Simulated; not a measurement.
# The 1T-HfS2 bilayer (AA) under a gate

Wanted: Fermi level and gate voltage of the 1T-HfS2 bilayer (AA) as it is charged.

Method: plane-wave DFT, PBEsol-D3(BJ), built-in PAW.

## (1) The starting structure

The cell holds 6 atoms: 4 S and 2 Hf. Its edges and angles: a = 3.640 Å, b = 3.640 Å, c = 49.824 Å, α = 90.0°, β = 90.0°, γ = 120.0°. Regions: layer 1: 1T-HfS2, 3 atoms (2 S and 1 Hf); layer 2: 1T-HfS2, 3 atoms (2 S and 1 Hf). Vacuum lies along c.

As a file:

```cif
data_structure
_symmetry_space_group_name_H-M 'P 1'
_symmetry_Int_Tables_number 1
_cell_length_a 3.6400
_cell_length_b 3.6400
_cell_length_c 49.8243
_cell_angle_alpha 90.000
_cell_angle_beta 90.000
_cell_angle_gamma 120.000
_cell_volume 571.71
loop_
_atom_site_label
_atom_site_type_symbol
_atom_site_fract_x
_atom_site_fract_y
_atom_site_fract_z
_atom_site_occupancy
S1 S 0.66667 0.33333 0.40542 1
Hf2 Hf 0.00000 0.00000 0.43766 1
S3 S 0.33333 0.66667 0.46989 1
S4 S 0.66667 0.33333 0.53011 1
Hf5 Hf 0.00000 0.00000 0.56234 1
S6 S 0.33333 0.66667 0.59458 1
```

## (2) Relaxing the slab

The starting cell is a guess, so the in-plane lattice and the atoms are relaxed first, with the slab cut off from its images along the normal.

Contents of input.yaml:

```yaml
crystal:
  lattice:
    - [3.64, 0.0, 0.0]
    - [-1.82, 3.1523324698, 0.0]
    - [0.0, 0.0, 49.824318383]
  atoms:
    - { symbol: S, position: [0.6666666667, 0.3333333333, 0.4054245127] }
    - { symbol: Hf, position: [0.0, 0.0, 0.437659366] }
    - { symbol: S, position: [0.3333333333, 0.6666666667, 0.4698942194] }
    - { symbol: S, position: [0.6666666667, 0.3333333333, 0.5301057806] }
    - { symbol: Hf, position: [0.0, 0.0, 0.562340634] }
    - { symbol: S, position: [0.3333333333, 0.6666666667, 0.5945754873] }
  periodic: [true, true, false]
kpoints:
  mp_grid: { grid: [12, 12, 1] }
hamiltonian:
  xc: pbesol
  dispersion: d3bj
scf:
  occupations: { method: fermi_dirac, width: 0.05 }
  convergence: { dr2_threshold: 1.0e-09 }
relax:
  f_tol: 0.004
  max_steps: 90
  cell: {}
output:
  write_potential: true
  write_density: true
  volumetric_format: npy
```

Started as:

```console
$ dft run input.yaml --threads 4 --pin off --max-ram 12288MiB --backend cpu --events-out ev --progress --plain --runs-dir out
```

Numbers of over 12 decimals in the logs are rounded to 6 here.

Log:

```text
Warning: relax.cell: scf.convergence.dr2_threshold = 1e-9 eV is looser than the 1.59022901987e-10 eV advised for a relaxation that steers and ends on the stress (1e-10 eV for each atom of the cell: 6, times the square of relax.cell.stress_2d_tol = 0.05 N/m over 19.4 Å (the atoms' height at the walk's start and 5 Å past either face), 2.574e-2 GPa, over a crystal's default 0.05). What an SCF threshold leaves in a stress goes as its square root, and in the free energy as the threshold itself, and one threshold admits the most on a small cell: [figures from the program's tests cut] Set scf.convergence.dr2_threshold to 1.59022901987e-10 eV or tighter. [rest of the remark cut]
Engine: dft, aarch64-unknown-linux-gnu
Pseudopotentials: kind: paw
Pseudopotential: S, paw, valence charge 6, recommended cutoff 420 eV (normal), S.paw
Pseudopotential: Hf, paw, valence charge 26, recommended cutoff 420 eV (normal), Hf.paw
Functional definition: PBEsol
  exchange = pbesol_x
  correlation = pbesol_c
Crystal: 6 atoms, lattice volume = 571.709 Å³
Basis set: ecut = 420 eV, 11003 PW (Γ), exchange–correlation on 50×50×720 points (8 copies of the dense FFT grid, shifted against one another)
Bands: 46, of which v1, the nominal top of the filled ones, is band 38 counted from 1 (37 counted from 0)
Symmetry: 12 space group operations
Space group: P-3m1 (ITA 164), of the structure as read, at distance tolerance 8.3e-5 Å
k-points: 19 of 144
Non-local potential: S, projectors of the file, l = 0: 2, l = 1: 2, l = 2: 2
Non-local potential: Hf, projectors of the file, l = 0: 3, l = 1: 2, l = 2: 2, l = 3: 3
PAW form: soft (Blöchl's): semilocal exchange-correlation on the pseudo side does not see the compensation charge
PAW frozen core: S, regenerated for the run's functional, and the local potential with it (the file was generated under x = pbe(κ = 0.804, μ = 0.219515), c = pbe(β = 0.066725))
PAW frozen core: Hf, regenerated for the run's functional, and the local potential with it (the file was generated under x = pbe(κ = 0.804, μ = 0.219515), c = pbe(β = 0.066725))
PAW one-centre angular grid: S, 110 points (default); XC on 64 Gauss nodes
PAW one-centre angular grid: Hf, 590 points (default); XC on 64 Gauss nodes
Initial density: superposition of atomic densities (neutral atoms: chi_scale 0, normalization atom), corrected by the library's trained network
Initial wavefunctions: pseudopotential atomic-orbital guess
Functional: x = pbesol(κ = 0.804, μ = 0.123457), c = pbesol(β = 0.046)
SCF iter   1: F=—  HF=-34745.783149 eV  |F-HF|=—  |Δ(HF+E_count)|=         —  Δρ=2.98e-3  dr2=1.18e-1  ethr=1.77e-3  ⟨swp⟩=10.5  Hψ=4800  notcnv=0  defer=6
preconditioner: auto → Resta (q_TF=auto, 1.949 Å⁻¹)  ε∞=2.1  [insulator: Δε(μ)=0.573 eV  Ē_g=11.427 eV  σ=0.050 eV  W_gap=0.99  n_scr=30 (ndim 8)  ℏωp=12.0 eV  f_vac=0.743  D(μ)=0.01/eV (n_scr^D=0)  ε∞_Penn≈2.1  vacuum switching on, ρ_ref=9.5e-3 e/Å³]
SCF iter   2: F=—  HF=-34745.771812 eV  |F-HF|=—  |Δ(HF+E_count)|=   1.13e-2  Δρ=1.36e-3  dr2=4.40e-2  ethr=1.56e-4  ⟨swp⟩=3.9  Hψ=2070  notcnv=0  defer=42
SCF iter   3: F=—  HF=-34745.764292 eV  |F-HF|=—  |Δ(HF+E_count)|=   7.52e-3  Δρ=5.34e-4  dr2=2.33e-3  ethr=5.79e-5  ⟨swp⟩=2.6  Hψ=1343  notcnv=0  defer=42
SCF iter   4: F=—  HF=-34745.765068 eV  |F-HF|=—  |Δ(HF+E_count)|=   7.77e-4  Δρ=3.32e-4  dr2=3.51e-3  ethr=3.06e-6  ⟨swp⟩=3.3  Hψ=1953  notcnv=0  defer=42
SCF iter   5: F=—  HF=-34745.764859 eV  |F-HF|=—  |Δ(HF+E_count)|=   2.10e-4  Δρ=1.20e-4  dr2=6.13e-5  ethr=3.06e-6  ⟨swp⟩=2.4  Hψ=1107  notcnv=0  defer=42
SCF iter   6: F=—  HF=-34745.765008 eV  |F-HF|=—  |Δ(HF+E_count)|=   1.49e-4  Δρ=3.31e-5  dr2=5.69e-6  ethr=8.07e-8  ⟨swp⟩=3.1  Hψ=2001  notcnv=0  defer=42
SCF iter   7: F=—  HF=-34745.765058 eV  |F-HF|=—  |Δ(HF+E_count)|=   5.02e-5  Δρ=1.48e-5  dr2=1.72e-6  ethr=7.49e-9  ⟨swp⟩=3.1  Hψ=2111  notcnv=0  defer=42
SCF iter   8: F=—  HF=-34745.765058 eV  |F-HF|=—  |Δ(HF+E_count)|=   2.88e-7  Δρ=8.30e-6  dr2=3.85e-7  ethr=2.27e-9  ⟨swp⟩=2.9  Hψ=1436  notcnv=0  defer=42
SCF iter   9: F=—  HF=-34745.765058 eV  |F-HF|=—  |Δ(HF+E_count)|=   2.71e-7  Δρ=1.85e-6  dr2=1.75e-8  ethr=5.07e-10  ⟨swp⟩=2.8  Hψ=1700  notcnv=0  defer=42
SCF iter  10: F=—  HF=-34745.765058 eV  |F-HF|=—  |Δ(HF+E_count)|=   2.16e-8  Δρ=4.55e-7  dr2=1.92e-9  ethr=2.30e-11  ⟨swp⟩=3.3  Hψ=2201  notcnv=0  defer=42
SCF iter  11: F=-34745.765058 eV  HF=-34745.765058 eV  |F-HF|=1.38e-10  |Δ(HF+E_count)|=  5.09e-10  Δρ=1.40e-7  dr2=2.07e-10  ethr=1.32e-12  ⟨swp⟩=11.4  Hψ=7291  notcnv=0
SCF 1 converged in 11 iterations: F = -34745.765058 eV  dr2 = 2.07e-10
  greatest PAW one-centre occupation: 0.998 electrons in one spin orbital (limit 2), on the Hf atom at site 4 (counted from 0), in its partial waves of l = 3
relax step   1: F+E_penalty+E_count = -34745.76505794 eV  Δ(F+E_penalty+E_count) = +0.000e0 eV  max|allowed force component| = 1.974e0 eV/Å  Δτ_max = 0.0000 Å  P = -11.835 N/m  Ω = 571.709 Å³  fix = [c, alpha, beta]  reactions: c -0.000 N/m  (11 SCF iters, accepted)
Crystal: 6 atoms, lattice volume = 559.999 Å³
Basis set: ecut = 420 eV, 10787 PW (Γ), exchange–correlation on 50×50×720 points (8 copies of the dense FFT grid, shifted against one another)
Initial density: handed on by an earlier stage of this run
Initial wavefunctions: those handed on with the density
iter 1 solved again at ethr=7.60e-4 eV; its pass at ethr=3.10e-3 eV (dr2=5.77e-1 eV) is discarded
SCF iter   1: F=—  HF=-34746.676560 eV  |F-HF|=—  |Δ(HF+E_count)|=         —  Δρ=5.60e-3  dr2=6.96e-1  ethr=7.60e-4  ⟨swp⟩=2.4  Hψ=5839  notcnv=0
eigensolver tolerance schedule calibrated: the retry pair's looser diagonalisation under-reported the residual by θ = 0.17 (0.28/decade); ethr = c·dr2/N_el runs at the constant in force after the calibration composes with the one it found (an armed cap, an earlier calibration), c = 1.3e-2
preconditioner: auto → Resta (q_TF=auto, 1.956 Å⁻¹)  ε∞=2.1  [insulator: Δε(μ)=1.011 eV  Ē_g=11.701 eV  σ=0.050 eV  W_gap=1.00  n_scr=30 (ndim 8)  ℏωp=12.2 eV  f_vac=0.750  D(μ)=0.00/eV (n_scr^D=0)  ε∞_Penn≈2.1  vacuum switching on, ρ_ref=9.9e-3 e/Å³]
SCF iter   2: F=—  HF=-34746.541435 eV  |F-HF|=—  |Δ(HF+E_count)|=   1.35e-1  Δρ=2.72e-3  dr2=9.34e-2  ethr=1.17e-4  ⟨swp⟩=6.1  Hψ=2942  notcnv=0
SCF iter   3: F=—  HF=-34746.518816 eV  |F-HF|=—  |Δ(HF+E_count)|=   2.26e-2  Δρ=1.03e-3  dr2=7.63e-3  ethr=1.57e-5  ⟨swp⟩=3.7  Hψ=2467  notcnv=0  defer=16
SCF iter   4: F=—  HF=-34746.517525 eV  |F-HF|=—  |Δ(HF+E_count)|=   1.29e-3  Δρ=4.44e-4  dr2=4.46e-3  ethr=1.28e-6  ⟨swp⟩=3.6  Hψ=2183  notcnv=0  defer=16
[...]
SCF iter  11: F=—  HF=-34746.604182 eV  |F-HF|=—  |Δ(HF+E_count)|=   2.18e-9  Δρ=6.22e-7  dr2=2.25e-9  ethr=2.32e-11  ⟨swp⟩=2.7  Hψ=1744  notcnv=0  defer=11
SCF iter  12: F=-34746.604182 eV  HF=-34746.604182 eV  |F-HF|=8.73e-11  |Δ(HF+E_count)|=  4.37e-10  Δρ=7.33e-8  dr2=1.24e-10  ethr=1.32e-12  ⟨swp⟩=11.6  Hψ=7220  notcnv=0
SCF 3 converged in 12 iterations: F = -34746.604182 eV  dr2 = 1.24e-10
relax step   3: F+E_penalty+E_count = -34746.60418226 eV  Δ(F+E_penalty+E_count) = -8.714e-2 eV  max|allowed force component| = 5.020e-2 eV/Å  Δτ_max = 0.1936 Å  P = -0.723 N/m  Ω = 549.733 Å³  energy of the carried Pulay correction = +6.079e-4 eV  fix = [c, alpha, beta]  reactions: c -0.000 N/m  (12 SCF iters, accepted)
[...]
relax step   4: F+E_penalty+E_count = -34746.62412517 eV  Δ(F+E_penalty+E_count) = -1.994e-2 eV  max|allowed force component| = 1.029e-1 eV/Å  Δτ_max = 0.1951 Å  P = +0.194 N/m  Ω = 544.498 Å³  energy of the carried Pulay correction = +7.563e-4 eV  fix = [c, alpha, beta]  reactions: c +0.000 N/m  (11 SCF iters, accepted)
[...]
relax step   5: F+E_penalty+E_count = -34746.62958326 eV  Δ(F+E_penalty+E_count) = -5.458e-3 eV  max|allowed force component| = 3.896e-3 eV/Å  Δτ_max = 0.0513 Å  P = +0.109 N/m  Ω = 546.010 Å³  energy of the carried Pulay correction = +7.133e-4 eV  fix = [c, alpha, beta]  reactions: c +0.000 N/m  (10 SCF iters, accepted)
[...]
relax step   6: F+E_penalty+E_count = -34746.62960283 eV  Δ(F+E_penalty+E_count) = -1.958e-5 eV  max|allowed force component| = 3.218e-3 eV/Å  Δτ_max = 0.0009 Å  P = -0.011 N/m  Ω = 546.496 Å³  energy of the carried Pulay correction = +6.995e-4 eV  fix = [c, alpha, beta]  reactions: c -0.000 N/m  (8 SCF iters, accepted)
Basis set: ecut = 420 eV, 10529 PW (Γ), exchange–correlation on 48×48×720 points (8 copies of the dense FFT grid, shifted against one another)
Initial wavefunctions: pseudopotential atomic-orbital guess (no wavefunctions were taken with the density)
iter 1 solved again at ethr=9.57e-8 eV; its pass at ethr=3.10e-3 eV (dr2=7.27e-5 eV) is discarded
SCF iter   1: F=—  HF=-34746.628756 eV  |F-HF|=—  |Δ(HF+E_count)|=         —  Δρ=1.82e-5  dr2=2.36e-7  ethr=9.57e-8  ⟨swp⟩=6.4  Hψ=10136  notcnv=0
preconditioner: auto → Resta (q_TF=auto, 1.964 Å⁻¹)  ε∞=2.1  [insulator: Δε(μ)=0.887 eV  Ē_g=11.717 eV  σ=0.050 eV  W_gap=1.00  n_scr=30 (ndim 8)  ℏωp=12.3 eV  f_vac=0.760  D(μ)=0.00/eV (n_scr^D=0)  ε∞_Penn≈2.1  vacuum switching on, ρ_ref=1.0e-2 e/Å³]
SCF iter   2: F=—  HF=-34746.628805 eV  |F-HF|=—  |Δ(HF+E_count)|=   4.93e-5  Δρ=1.33e-5  dr2=4.80e-7  ethr=3.11e-10  ⟨swp⟩=4.3  Hψ=2879  notcnv=0
SCF iter   3: F=—  HF=-34746.628805 eV  |F-HF|=—  |Δ(HF+E_count)|=   9.79e-8  Δρ=6.25e-6  dr2=7.14e-8  ethr=3.11e-10  ⟨swp⟩=2.4  Hψ=1694  notcnv=0
SCF iter   4: F=—  HF=-34746.628805 eV  |F-HF|=—  |Δ(HF+E_count)|=   2.23e-8  Δρ=2.66e-6  dr2=3.60e-8  ethr=9.40e-11  ⟨swp⟩=3.4  Hψ=2010  notcnv=0
SCF iter   5: F=—  HF=-34746.628805 eV  |F-HF|=—  |Δ(HF+E_count)|=   1.12e-9  Δρ=7.93e-7  dr2=4.07e-9  ethr=4.73e-11  ⟨swp⟩=2.8  Hψ=1403  notcnv=0
SCF iter   6: F=-34746.628805 eV  HF=-34746.628805 eV  |F-HF|=1.67e-10  |Δ(HF+E_count)|=  7.79e-10  Δρ=3.59e-7  dr2=4.51e-10  ethr=1.32e-12  ⟨swp⟩=14.8  Hψ=8673  notcnv=0
SCF 7 converged in 6 iterations: F = -34746.628805 eV  dr2 = 4.51e-10
relax step   7: F+E_penalty+E_count = -34746.62880504 eV  Δ(F+E_penalty+E_count) = +7.978e-4 eV  max|allowed force component| = 2.970e-3 eV/Å  Δτ_max = 0.0000 Å  P = -0.008 N/m  Ω = 546.496 Å³  fix = [c, alpha, beta]  reactions: c -0.000 N/m  stress off target by 8.22e-3 N/m on what of the cell is left free  SCF on the basis re-selected at this cell (its energy is not comparable with the rows above)  (6 SCF iters)
basis re-selected at this cell: Δ(F+E_penalty+E_count) = +7.978e-4 eV, ΔP = +0.003 N/m vs the last step (what re-selecting the basis moved, of the pressure what is left beyond the Pulay correction that the steps carried, after the strain that the cell walked since its last selection, with what the two solves' SCF thresholds leave and, on support functions, any second-order correction that the steps lacked; it is no measure of the basis error at this ecutwfc). The dense FFT grid was sized anew with the basis: this SCF ran on 24×24×360 points, the steps before it on 25×25×360, so part of this shift can come from that change (see relax.cell in the input reference). [rest of the remark cut]
WARN: The output density's exchange-correlation potential varies sharply where the density is thin. Do not read a vacuum level from v_tot or v_xc, or from such a field of the output density. On a cell that repeats whose density bears no net charge and no dipole along the vacuum's axis use v_es (v_loc + v_h of the components); under efield.dipole_correction with no amplitude use v_es + v_field, which holds any externa [...]
SCF converged after 6 iterations
Free energy (F): -34746.628805 eV
Harris-Foulkes:  -34746.628805 eV  (|F-HF|=1.67e-10)
Internal energy: -34746.628797 eV  (E = F + TS)
E sigma→0 (E₀):  -34746.628801 eV
Entropy (-TS):   -0.000008 eV (-0.001 meV/atom)
Fermi energy:    -5.770423 eV
--- Per-component energies (eV) ---
  E_band       = -1572.347233
  E_kinetic    = 1272.753157
  E_local      = -446455.144303  (includes V_loc(G=0)·N_el)
  E_nonlocal   = -2361.217586
  E_hartree    = 222015.729400
  E_xc         = -980.513290
  E_vxc        = -882.156508  (∫ρ·V_xc dr)
  E_paw        = -15950.370442  (= ΣΔE_a)
  E_vpaw       = 2821.965851  (= ΣTr[D̂ρ^β])
  E_aug_tail   = 0.000004  (compensation charges beyond the density's cutoff)
  E_ewald      = 207710.936912
  E_disp       = -1.552630  (pairwise vdW)
  E_core_change = 2.749980  (= ΣΔE_core)
  E_smearing   = -0.000008  (= −TS)
  E_closure    = -0.000000  (closes the sum)
  Σ components = -34746.628805   (vs F -34746.628805, Δ=0.00e0)
--- Forces (eV/Å), atoms counted from 1 ---
  atom   1  S     -0.00000000    -0.00000000     0.00191358
  atom   2  Hf     0.00000000     0.00000000    -0.00088941
  atom   3  S     -0.00000000     0.00000000    -0.00296963
  atom   4  S      0.00000000    -0.00000000     0.00296963
  atom   5  Hf     0.00000000    -0.00000000     0.00088941
  atom   6  S      0.00000000     0.00000000    -0.00191358
  max |Σ_I F_I| component: 9.25e-18 eV/Å
--- 2D stress c σ (N/m, compression-positive) ---
       -0.008221      -0.000000       0.000000
        0.000000      -0.008221      -0.000000
        0.000000      -0.000000      -0.000000
  P = ½ c Tr σ = -0.0082 N/m
--- Band table (eV; the first three rows and the last of 19) ---
  k-point 0: bands = [... 34 lower, -6.3198, -6.3198, -6.1897, -6.1897, -4.3031, -4.3031, -4.2617, -4.2617, ... 4 higher]
  k-point 1: bands = [... 34 lower, -6.7461, -6.5560, -6.4845, -6.4047, -4.2870, -4.2385, -4.0251, -3.9819, ... 4 higher]
  k-point 2: bands = [... 34 lower, -7.1151, -6.9783, -6.8067, -6.4855, -4.4760, -4.4485, -3.4549, -3.4402, ... 4 higher]
  k-point 18: bands = [... 34 lower, -8.4166, -8.1683, -8.1683, -8.0035, -3.5114, -3.3736, -2.8410, -2.8410, ... 4 higher]
  the weakly bound empty levels are not read free of the cell's end (no_gap_told)
--- Relaxed structure (6 steps of the walk, 6 accepted, 1 SCFs on fresh bases) ---
  F+E_penalty+E_count = -34746.62880504 eV   max|allowed force component| = 2.970e-3 eV/Å   (the final SCF, on the basis selected at the relaxed cell)
  cell:  # Å, volume = 546.4962 Å³
    - [3.558833, 0, 0]
    - [-1.779416, 3.082040, 0]
    - [0, 0, 49.824318383]
  atoms:
    - { symbol: S, position: [0.666667, 0.333333, 0.414543] }
    - { symbol: Hf, position: [-6.249361990771119e-18, 0, 0.443828] }
    - { symbol: S, position: [0.333333, 0.666667, 0.473088] }
    - { symbol: S, position: [0.666667, 0.333333, 0.526912] }
    - { symbol: Hf, position: [6.249361990771119e-18, 0, 0.556172] }
    - { symbol: S, position: [0.333333, 0.666667, 0.585457] }
```

It took 58 s on 4 threads of Arm Neoverse V2, shared host; peak memory 1.2 GiB.

Step by step:

```tsv
step	energy less that of the first step (eV)	largest force component (eV/Å)	volume (Å³)
1	0.0000	1.9740	571.71
2	-0.7520	0.3444	560.00
3	-0.8391	0.0502	549.73
4	-0.8591	0.1029	544.50
5	-0.8645	0.0039	546.01
6	-0.8645	0.0032	546.50
7*	-0.8637	0.0030	546.50
```

Relaxation steps marked * repeat the geometry before them on a plane-wave basis chosen anew for their cell, so energy and pressure can jump there.

Forces are held to the 12 operations that the run works with; a distortion that breaks them can't arise in this run.

```tsv
cell as run	before	after	change
a (Å)	3.640	3.559	-2.2 %
b (Å)	3.640	3.559	-2.2 %
```

The atoms that moved most (Å, along periodic axes as changes of fractional coordinates times the final cell, across vacuum about the mean position):

```tsv
atom	dx	dy	dz	length
S1	0.000	0.000	0.454	0.454
S6	0.000	0.000	-0.454	0.454
Hf2	0.000	0.000	0.307	0.307
Hf5	0.000	0.000	-0.307	0.307
S4	0.000	0.000	-0.159	0.159
S3	0.000	0.000	0.159	0.159
```

The relaxed structure:

```xyz
6
Lattice="3.5588 0.0000 0.0000 -1.7794 3.0820 0.0000 0.0000 0.0000 49.8243" Properties=species:S:1:pos:R:3
S     1.7794    1.0273   20.6543
Hf    0.0000    0.0000   22.1134
S     0.0000    2.0547   23.5713
S     1.7794    1.0273   26.2530
Hf    0.0000    0.0000   27.7109
S     0.0000    2.0547   29.1700
```

The lattice constant a goes from 3.640 to 3.559 Å.

(Continued in part 2 of 4.)

[Logs are printed without paths, hosts, clocks, repeated set-up lines and the standing remarks that a program may print on its own settings, such as how far it seeks lower states.]

[Hosts, paths, dates, database ids (printed as entryN), source tags and the programs' standing remarks are cut or masked in the printed files.]

[Maps of the electrostatic potential energy from the program leave out the sawtooth potential of an applied field or a dipole correction, so their vacuum need not be flat; planar profiles and work functions include it.]
